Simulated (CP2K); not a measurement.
# NEXAFS of aniline from linear-response TDDFT, part 3 of 3

Aim: the absorption lines of gas-phase aniline (C K edge), atom by atom, and how they depend on functional, basis and the core-level correction.

CP2K 2026.2; core excitations of aniline by linear-response TDDFT with core-valence separation.

So far. Step 4 (GW2X correction, C K edge): Against PBEh(45%) in aug-cc-pVDZ, the leading lines move by +5.68 eV (C2, to 288.37), +5.66 eV (C3, to 287.23), +5.76 eV (C4, to 287.18) and +5.70 eV (C5, to 287.38). Step 5 (Another functional, C K edge): Against PBEh(45%) in aug-cc-pVDZ, the leading lines move by +3.90 eV (C2, to 286.59), +4.15 eV (C3, to 285.72), +3.99 eV (C4, to 285.41) and +4.09 eV (C5, to 285.77); the strength of C2's goes from 0.0617 to 0.0712.

## Step 6: Another basis, C K edge

Level of this step: core excitations by linear-response TDDFT with core-valence separation, all-electron GAPW, PBEh(45%) (CP2K).

Changed: basis from aug-cc-pVDZ to pc-1.

Input file run.inp:

```
&GLOBAL
  PROJECT mol
  RUN_TYPE ENERGY
  PRINT_LEVEL LOW
  PREFERRED_DIAG_LIBRARY SCALAPACK
&END GLOBAL
&FORCE_EVAL
  &DFT
    BASIS_SET_FILE_NAME EMSL_BASIS_SETS
    POTENTIAL_FILE_NAME POTENTIAL
    AUTO_BASIS RI_XAS MEDIUM
    CHARGE 0
    &MGRID
      CUTOFF 300
      REL_CUTOFF 50
      NGRIDS 5
    &END MGRID
    &QS
      METHOD GAPW
    &END QS
    &POISSON
      PERIODIC NONE
      PSOLVER WAVELET
    &END POISSON
    &SCF
      SCF_GUESS ATOMIC
      EPS_SCF 1.0E-07
      MAX_SCF 60
    &END SCF
    &XC
      &XC_FUNCTIONAL
        &HYB_GGA_XC_PBEH
          _BETA 0.45
        &END HYB_GGA_XC_PBEH
      &END XC_FUNCTIONAL
      &HF
        FRACTION 0.45
        &MEMORY
          MAX_MEMORY 6000
        &END MEMORY
      &END HF
    &END XC
    &XAS_TDP
      &DONOR_STATES
        DEFINE_EXCITED BY_INDEX
        ATOM_LIST 2 3 4 5
        STATE_TYPES 1s 1s 1s 1s
        N_SEARCH 7
        LOCALIZE
      &END DONOR_STATES
      TAMM_DANCOFF T
      N_EXCITED 30
      GRID C 150 200
      &KERNEL
        RI_REGION 3
        &XC_FUNCTIONAL
          &HYB_GGA_XC_PBEH
            _BETA 0.45
          &END HYB_GGA_XC_PBEH
        &END XC_FUNCTIONAL
        &EXACT_EXCHANGE
          FRACTION 0.45
        &END EXACT_EXCHANGE
      &END KERNEL
    &END XAS_TDP
    &LOCALIZE
    &END LOCALIZE
  &END DFT
  &SUBSYS
    &CELL
      ABC 14 14 14
      PERIODIC NONE
    &END CELL
    &TOPOLOGY
      &CENTER_COORDINATES
      &END CENTER_COORDINATES
    &END TOPOLOGY
    &COORD
      N     2.282887   -0.328891    0.292438
      C     0.908879   -0.133378    0.115348
      C     0.295179    1.054412    0.554358
      C    -1.082421    1.227761    0.426814
      C    -1.880013    0.225896   -0.136880
      C    -1.273694   -0.957951   -0.570089
      C     0.103772   -1.141071   -0.446660
      H     2.707795   -1.014043   -0.325039
      H     2.835677    0.520518    0.357508
      H     0.907376    1.841816    0.997793
      H    -1.535473    2.158382    0.770521
      H    -2.955497    0.366331   -0.236285
      H    -1.878966   -1.749844   -1.012438
      H     0.564500   -2.069940   -0.787389
    &END COORD
    &KIND N
      BASIS_SET pc-1
      POTENTIAL ALL
    &END KIND
    &KIND C
      BASIS_SET pc-1
      POTENTIAL ALL
    &END KIND
    &KIND H
      BASIS_SET pc-1
      POTENTIAL ALL
    &END KIND
  &END SUBSYS
&END FORCE_EVAL
```

The run is started by

```console
> OMP_NUM_THREADS=4 cp2k.psmp -i run.inp -o run.out
```

Numbers of over 12 decimals in the logs are rounded to 6 here.

The log of the run:

```text
 [... SCF ...]
 Total energy:                                              -287.229436
 [...]
  # Start of calculations for donor state of type 1s for atom   3 of kind C
    The following localized MO(s) have been associated with the donor state(s)
    based on the overlap with the components of a minimal STO basis:
                                             Spin   MO index     overlap(sum)
                                                1          6          0.99657
[...]
Mulliken population analysis retricted to the associated MO(s) yields:
                                                  Spin  MO index     charge
                                                     1         7      0.997
    Calculations done:
    First singlet XAS excitation energy (eV):                281.391139
  !===========================================================================!
  !     End of TDDFPT driven X-rays absorption spectroscopy calculations      !
  !===========================================================================!
 ENERGY| Total FORCE_EVAL ( QS ) energy [hartree]           -287.229436
```

Run time: 45 s. Hardware: 4 threads of Arm Neoverse V1, shared host; peak memory 1.9 GiB; 1.7 min of CPU time.

Against PBEh(45%) in aug-cc-pVDZ, the leading lines move by -0.30 eV (C2, to 282.39), -0.28 eV (C3, to 281.29), -0.32 eV (C4, to 281.10) and -0.29 eV (C5, to 281.39); the strength of C2's goes from 0.0617 to 0.0670. The next line of C2 over the strength cut lies 3.97 eV higher, against 3.49.

| atom | energy (eV) | states | strength, one atom |
| --- | --- | --- | --- |
| C2 (bonded to 2 C and N) | 282.39 | 1 | 0.0670 |
|  | 286.36 | 1 | 0.0028 |
|  | 286.85 | 1 | 0.0115 |
|  | 288.35 | 1 | 0.0086 |
| C3 (bonded to 2 C and H), 2 alike | 281.29 | 1 | 0.0483 |
|  | 284.36 | 1 | 0.0222 |
|  | 286.25 | 1 | 0.0044 |
|  | 286.88 | 1 | 0.0034 |
| C4 (bonded to 2 C and H), 2 alike | 281.10 | 1 | 0.0564 |
|  | 284.62 | 1 | 0.0202 |
|  | 286.24 | 1 | 0.0016 |
|  | 287.20 | 1 | 0.0032 |
| C5 (bonded to 2 C and H) | 281.39 | 1 | 0.0527 |
|  | 284.40 | 1 | 0.0186 |
|  | 286.12 | 1 | 0.0027 |
|  | 286.50 | 1 | 0.0025 |

## Step 7: Scalar relativity, C K edge

Changed: relativity from none to ZORA.

Input file run.inp:

```
&GLOBAL
  PROJECT mol
  RUN_TYPE ENERGY
  PRINT_LEVEL LOW
  PREFERRED_DIAG_LIBRARY SCALAPACK
&END GLOBAL
&FORCE_EVAL
  &DFT
    BASIS_SET_FILE_NAME EMSL_BASIS_SETS
    POTENTIAL_FILE_NAME POTENTIAL
    AUTO_BASIS RI_XAS MEDIUM
    CHARGE 0
    &MGRID
      CUTOFF 300
      REL_CUTOFF 50
      NGRIDS 5
    &END MGRID
    &QS
      METHOD GAPW
    &END QS
    &POISSON
      PERIODIC NONE
      PSOLVER WAVELET
    &END POISSON
    &SCF
      SCF_GUESS ATOMIC
      EPS_SCF 1.0E-07
      MAX_SCF 60
    &END SCF
    &RELATIVISTIC
      METHOD ZORA
      ZORA_TYPE MP
      TRANSFORMATION ATOM
    &END RELATIVISTIC
    &XC
      &XC_FUNCTIONAL
        &HYB_GGA_XC_PBEH
          _BETA 0.45
        &END HYB_GGA_XC_PBEH
      &END XC_FUNCTIONAL
      &HF
        FRACTION 0.45
        &MEMORY
          MAX_MEMORY 6000
        &END MEMORY
      &END HF
    &END XC
    &XAS_TDP
      &DONOR_STATES
        DEFINE_EXCITED BY_INDEX
        ATOM_LIST 2 3 4 5
        STATE_TYPES 1s 1s 1s 1s
        N_SEARCH 7
        LOCALIZE
      &END DONOR_STATES
      TAMM_DANCOFF T
      N_EXCITED 30
      GRID C 150 200
      &KERNEL
        RI_REGION 3
        &XC_FUNCTIONAL
          &HYB_GGA_XC_PBEH
            _BETA 0.45
          &END HYB_GGA_XC_PBEH
        &END XC_FUNCTIONAL
        &EXACT_EXCHANGE
          FRACTION 0.45
        &END EXACT_EXCHANGE
      &END KERNEL
    &END XAS_TDP
    &LOCALIZE
    &END LOCALIZE
  &END DFT
  &SUBSYS
    &CELL
      ABC 14 14 14
      PERIODIC NONE
    &END CELL
    &TOPOLOGY
      &CENTER_COORDINATES
      &END CENTER_COORDINATES
    &END TOPOLOGY
    &COORD
      N     2.282887   -0.328891    0.292438
      C     0.908879   -0.133378    0.115348
      C     0.295179    1.054412    0.554358
      C    -1.082421    1.227761    0.426814
      C    -1.880013    0.225896   -0.136880
      C    -1.273694   -0.957951   -0.570089
      C     0.103772   -1.141071   -0.446660
      H     2.707795   -1.014043   -0.325039
      H     2.835677    0.520518    0.357508
      H     0.907376    1.841816    0.997793
      H    -1.535473    2.158382    0.770521
      H    -2.955497    0.366331   -0.236285
      H    -1.878966   -1.749844   -1.012438
      H     0.564500   -2.069940   -0.787389
    &END COORD
    &KIND N
      BASIS_SET aug-cc-pVDZ
      POTENTIAL ALL
    &END KIND
    &KIND C
      BASIS_SET aug-cc-pVDZ
      POTENTIAL ALL
    &END KIND
    &KIND H
      BASIS_SET aug-cc-pVDZ
      POTENTIAL ALL
    &END KIND
  &END SUBSYS
&END FORCE_EVAL
```

The log of the run:

```text
 [... SCF ...]
 Total energy:                                              -287.495055
 [...]
  # Start of calculations for donor state of type 1s for atom   3 of kind C
    The following localized MO(s) have been associated with the donor state(s)
    based on the overlap with the components of a minimal STO basis:
                                             Spin   MO index     overlap(sum)
                                                1          6          0.95770
[...]
Mulliken population analysis retricted to the associated MO(s) yields:
                                                  Spin  MO index     charge
                                                     1         7      0.958
    Calculations done:
    First singlet XAS excitation energy (eV):                281.859622
  !===========================================================================!
  !     End of TDDFPT driven X-rays absorption spectroscopy calculations      !
  !===========================================================================!
 ENERGY| Total FORCE_EVAL ( QS ) energy [hartree]           -287.495055
```

Run time: 86 s. Hardware: 4 threads; peak memory 3 GiB; 4.3 min of CPU time.

Against PBEh(45%) in aug-cc-pVDZ, the leading lines move by +0.18 eV (C2, to 282.87), +0.13 eV (C3, to 281.70), +0.20 eV (C4, to 281.62) and +0.18 eV (C5, to 281.86). The next line of C2 over the strength cut lies 3.56 eV higher, against 3.49.

## Step 8: The C K edge level by level

| level | exact exchange (%) | C2 (eV) | C3 (eV) | C4 (eV) | C5 (eV) |
| --- | --- | --- | --- | --- | --- |
| PBEh(45%) | 45 | 282.69 | 281.57 | 281.42 | 281.68 |
| PBEh(60%) | 60 | 286.59 | 285.72 | 285.41 | 285.77 |
| PBEh(45%) + GW2X | 45 | 288.37 | 287.23 | 287.18 | 287.38 |

Leading lines.

## Step 9: What came out

```yaml
c_1s_ionisation_energy_pbeh_45_gw2x: C2 292.82, C3 291.47, C4 291.73 and C5 291.36 eV
c_k_edge_leading_lines_pbeh_45_gw2x: C2 288.37 eV, C3 287.23 eV, C4 287.18 eV and C5 287.38 eV
```

**Reading.** ZORA raises the C K line by 0.18 eV in this basis. At the C K edge the leading line of C2 moves from 282.7 eV (PBEh(45%)) to 286.6 eV (PBEh(60%)); with GW2X it lies at 288.4 eV (PBEh(45%)). At PBEh(45%) + GW2X the leading lines run from C4 (bonded to 2 C and H) to C2 (bonded to 2 C and N) over 1.19 eV. Lines are vertical, at one geometry, with no vibrational structure. GW2X ionisation energies and lines can be off by 1 to 2 eV either way, and a good line position may hide errors that cancel. These values hold no scalar relativity, about 0.1 eV for C 1s. Rydberg lines, and the discretised continuum above threshold, depend on the basis and the box.

[Banner, clock and machine lines of the logs are left out without a mark of their own.]

[Logs are printed without paths, hosts, clocks, repeated set-up lines and the standing remarks that a program may print on its own settings, such as how far it seeks lower states.]

[Hosts, paths, dates, database ids (printed as entryN), source tags and the programs' standing remarks are cut or masked in the printed files.]
